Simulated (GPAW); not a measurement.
# Ballistic transport through a Fe chain with a Si atom bridging one bond, cheap and dear, part 3 of 3

Wanted: the zero-bias transmission of a Fe chain with a Si atom bridging one bond on a ladder of levels, with run times.

GPAW 26.7.0; GPAW LCAO, PAW setups; Landauer transmission from Green's functions with principal layers (ASE), zero bias.

So far, conductance (G₀): step 2 (double-zeta polarised basis, PBE, GPAW) 1.98; step 3 (basis szp(dzp), PBE, GPAW) 1.92; step 4 (basis sz(dzp), PBE, GPAW) 1.98; step 5 (RPBE) 1.82; step 8 (smearing 0.2 eV, PBE, GPAW) 1.95.

**9. Density threshold 0.001, mixing 0.25, mixing history 3: conv = 0.001, beta = 0.25, nmaxold = 3 and h = 0.16**

The Hamiltonian is taken from the last density. The density threshold is one of the tests that end the cycle; the energy must settle too, so a loose value may not be the test that decides. Mixing changes the road to self-consistency, not its end. The mixing history changes the road to self-consistency, not its end. The real-space grid carries density and potential; a coarse one breaks translation symmetry along the lead and scatters electrons that should pass.

run.py

```python
import json
import numpy as np
from ase import Atoms
from ase.transport.calculators import TransportCalculator
from gpaw import GPAW, FermiDirac
from gpaw.lcao.tools import get_lcao_hamiltonian
from scipy.linalg import eigh

# The junction with lead layers at both ends, along the third cell vector
device = Atoms(
    ['Fe', 'Fe', 'Fe', 'Fe', 'Fe', 'Si', 'Fe', 'Fe', 'Fe', 'Fe', 'Fe'],
    positions=[
        [4.50000, 4.50000, 1.13000],
        [4.50000, 4.50000, 3.39000],
        [4.50000, 4.50000, 5.65000],
        [4.50000, 4.50000, 7.91000],
        [4.50000, 4.50000, 10.17000],
        [6.35255, 4.50000, 11.40000],
        [4.50000, 4.50000, 12.63000],
        [4.50000, 4.50000, 14.89000],
        [4.50000, 4.50000, 17.15000],
        [4.50000, 4.50000, 19.41000],
        [4.50000, 4.50000, 21.67000]],
    cell=[[9.0, 0.0, 0.0], [0.0, 9.0, 0.0], [0.0, 0.0, 22.8]],
    pbc=True,
    magmoms=[3.0, 3.0, 3.0, 3.0, 3.0, 0.0, 3.0, 3.0, 3.0, 3.0, 3.0])

# One principal layer of the lead: the first 3 atoms of the device
lead = Atoms(
    ['Fe', 'Fe', 'Fe'],
    positions=[
        [4.50000, 4.50000, 1.13000],
        [4.50000, 4.50000, 3.39000],
        [4.50000, 4.50000, 5.65000]],
    cell=[[9.0, 0.0, 0.0], [0.0, 9.0, 0.0], [0.0, 0.0, 6.78]],
    pbc=True,
    magmoms=[3.0, 3.0, 3.0])

settings = dict(mode='lcao', basis='dzp', xc='PBE', h=0.16,
                occupations=FermiDirac(0.1), maxiter=250,
                mixer=dict(beta=0.25, nmaxold=3, weight=100.0),
                convergence=dict(density=0.001))
energies = np.arange(-3, 3 + 1e-9, 0.075)
eta = 0.0001
n1, n2 = 1, 1
# k and -k transmit alike, so half of the mesh across the current serves
mesh = [(i, j) for i in range(n1) for j in range(n2) if (i, j) <= (-i % n1, -j % n2)]
weights = np.array([1 if (i, j) == (-i % n1, -j % n2) else 2 for i, j in mesh]) / (n1 * n2)

# [... helper functions left out ...]
fermi_lead = ground_state(lead, (1, 1, 17), 'lead.txt')
fermi_device = ground_state(device, (1, 1, 4), 'device.txt')
# [... loop over the mesh left out, but for ...]
        # Shift the lead onto the potential of the device's first layer
        shift = ((H[:, 0, 0] - H0[:, 0, 0]) / S0[0, 0]).real.mean()
# [...]
kT = 8.617333e-5 * 77
bias = [0.1, 0.2, 0.5, 1.0, 1.5, 2.0]
# [... integrals and printing left out ...]
```

Command:

```
$ OMP_NUM_THREADS=1 OPENBLAS_NUM_THREADS=1 python run.py
```

Log:

```text
basis functions: device 163, principal layer 45
Fermi level: lead -1.7345 eV, device -1.8738 eV; lead shifted by 0.0161 eV
largest coupling past the next layer 5.77e-05 eV, largest misfit of the first layer 0.068 eV
  E-E_F (eV)   T up        T down      [channel counts left out]
    -3.000    3.6082e+00  2.1129e-01
    -2.925    3.7261e+00  2.4838e-01
    -2.850    3.5018e+00  2.8713e-01
    -2.775    2.9452e+00  3.2472e-01
    -2.700    3.4998e+00  3.6428e-01
    -2.625    3.7777e+00  4.0033e-01
    -2.550    3.5403e+00  4.3204e-01
    -2.475    3.5111e+00  4.5726e-01
    -2.400    3.5266e+00  4.7355e-01
    -2.325    3.5695e+00  4.7800e-01
    -2.250    3.6220e+00  4.6716e-01
    -2.175    3.6789e+00  4.3696e-01
    -2.100    3.7354e+00  3.8338e-01
    -2.025    3.7860e+00  3.0493e-01
    -1.950    3.8247e+00  2.0803e-01
    -1.875    3.8523e+00  1.1210e-01
[...]
2.475    3.9243e-01  2.0716e-01
     2.550    4.9026e-01  1.5707e-01
     2.625    5.7659e-01  9.1747e-02
     2.700    6.4939e-01  3.2852e-02
     2.775    7.0913e-01  1.4556e-03
     2.850    7.5747e-01  1.3475e-02
     2.925    7.9638e-01  7.2138e-02
     3.000    8.2771e-01  1.6624e-01
conductance at 77 K: 1.9571 G0 a cell; thermopower -1.704 uV/K
current from the zero-bias T(E) at 0.1 V: 15.444 uA
current from the zero-bias T(E) at 0.2 V: 31.667 uA
current from the zero-bias T(E) at 0.5 V: 83.84 uA
current from the zero-bias T(E) at 1.0 V: 172.71 uA
current from the zero-bias T(E) at 1.5 V: 253.24 uA
current from the zero-bias T(E) at 2.0 V: 319.72 uA
```

Wall time 6.7 min (1 thread of Arm Neoverse V1, shared host); peak memory 1.4 GiB.

Numbers from this step:

| Property | Result |
| --- | --- |
| conductance | 1.957 G₀ |
| largest misfit of the first principal layer | 0.06772 eV |
| shift that aligns the lead | 0.01608 eV |
| transmission at the Fermi level, spin up | 0.9940 |
| transmission at the Fermi level, spin down | 2.883 |

Each spin. The transmission, zone mean by energy, zero at the Fermi level:

```
energy (eV)  T, spin up  T, spin down
      -3.00        3.61         0.211
      -2.92        3.73         0.248
      -2.77        2.95         0.325
      -2.55        3.54         0.432
      -2.40        3.53         0.474
      -2.17        3.68         0.437
      -1.95        3.82         0.208
      -1.73        3.86        0.0113
      -1.57        3.87        0.0245
      -1.50        3.88         0.197
      -1.35        3.81         0.996
      -1.12        1.91          1.45
      -0.90       0.999          1.83
      -0.75       0.999          2.20
      -0.53       0.998          2.68
      -0.30       0.997          2.88
      -0.07       0.995          2.92
       0.00       0.994          2.88
       0.07       0.993          3.49
       0.30       0.993          4.58
       0.53       0.993          4.23
       0.75       0.996          3.08
       0.90       0.999          2.96
       1.12       0.994          2.61
       1.35       0.883          1.96
       1.57       0.296          1.94
       1.73      0.0294          1.72
       1.95      4.6e-4         0.981
       2.17      0.0496         0.918
       2.40       0.289         0.215
       2.55       0.490         0.157
       2.77       0.709       0.00146
       3.00       0.828         0.166
```

Not self-consistent under bias; the bias window is split evenly. Table of current through one cell, from the zero-bias transmission by bias:

```
bias (V)  current through one cell, from the zero-bias transmission (μA)
   0.100                                                            15.4
   0.200                                                            31.7
   0.500                                                            83.8
   1.000                                                             173
   1.500                                                             253
   2.000                                                             320
```

The transmission of the three most open eigenchannels by energy, zero at the Fermi level:

```
energy (eV)  channel 1 up  channel 2 up  channel 3 up  channel 1 down  channel 2 down  channel 3 down
    -3.0000         0.988         0.973         0.826           0.211               0               0
    -2.7750         0.992         0.990         0.724           0.325               0               0
    -2.4750         0.989         0.965         0.912           0.457               0               0
    -2.2500         0.988         0.948         0.902           0.467               0               0
    -2.0250         0.984         0.975         0.933           0.305               0               0
    -1.7250         0.998         0.975         0.950          0.0113               0               0
    -1.5000         0.998         0.991         0.960           0.197         8.7e-12               0
    -1.2750         0.997         0.990         0.926           0.900          1.0e-5          2.0e-7
    -0.9750         0.998       4.2e-11       2.8e-11           0.998           0.603          0.0533
    -0.7500         0.999             0             0           0.998           0.657           0.442
    -0.5250         0.998             0             0           0.996           0.823           0.594
    -0.2250         0.996             0             0           0.990           0.942           0.525
     0.0000         0.994             0             0           0.991           0.960           0.710
     0.2250         0.993             0             0           0.992           0.913           0.895
     0.5250         0.993             0             0           0.987           0.945           0.886
     0.7500         0.996             0             0           0.973           0.946           0.696
     0.9750         0.999             0             0           0.960           0.955           0.842
     1.2750         0.950             0             0           0.952           0.949           0.193
     1.5000         0.541             0             0           0.983           0.920          0.0264
     1.7250        0.0294             0             0           0.993           0.594           0.138
     2.0250       0.00367             0             0           0.982         1.1e-10         1.3e-11
     2.2500         0.108             0             0          0.0528               0               0
     2.4750         0.392             0             0           0.207               0               0
     2.7750         0.709             0             0         0.00146               0               0
     3.0000         0.828             0             0           0.166               0               0
```

The conductance, 1.96 G₀, lies 1.2 % below that of the dzp run.

**10. What came out**

* conductance: 1.98 G₀
* transmission at the Fermi level, mean of the spins: 1.98

What this shows: In the dzp basis the junction conducts 1.98 G₀ at 77 K, with T = 1.98 as the mean of the two spins at the Fermi level; the sz basis reaches that conductance within 10 %. The current is spin polarised: -50 % at the Fermi level, counted as (up - down)/(up + down). Measured against the first run (dzp), the nearest curve is that of dzp-RPBE (r.m.s. 0.26) and the farthest that of sz (0.47). Over the compared runs wall time goes from 117 s (sz) to 301 s (dzp), on a shared host. The geometry was built from estimated bond lengths and not relaxed, so the numbers describe this model structure. The moments started parallel, and no other order was tried; chains of Cr or Mn atoms, among others, may prefer antiparallel neighbours. An evenly spaced straight chain is an idealisation: free chains tend to dimerise, zigzag or, where a band edge lies near the Fermi level, turn magnetic. The currents use the zero-bias T(E) throughout, which holds only while the bias is small against the distance to the nearest feature. One magnetic start was tried; another order may lie lower. The thermopower isn't quoted: it samples T(E) farther from the Fermi level than the conductance does, and the energy grid wasn't tested for it.

[Logs are printed without paths, hosts, clocks, repeated set-up lines and the standing remarks that a program may print on its own settings, such as how far it seeks lower states.]

[Hosts, paths, dates, database ids (printed as entryN), source tags and the programs' standing remarks are cut or masked in the printed files.]
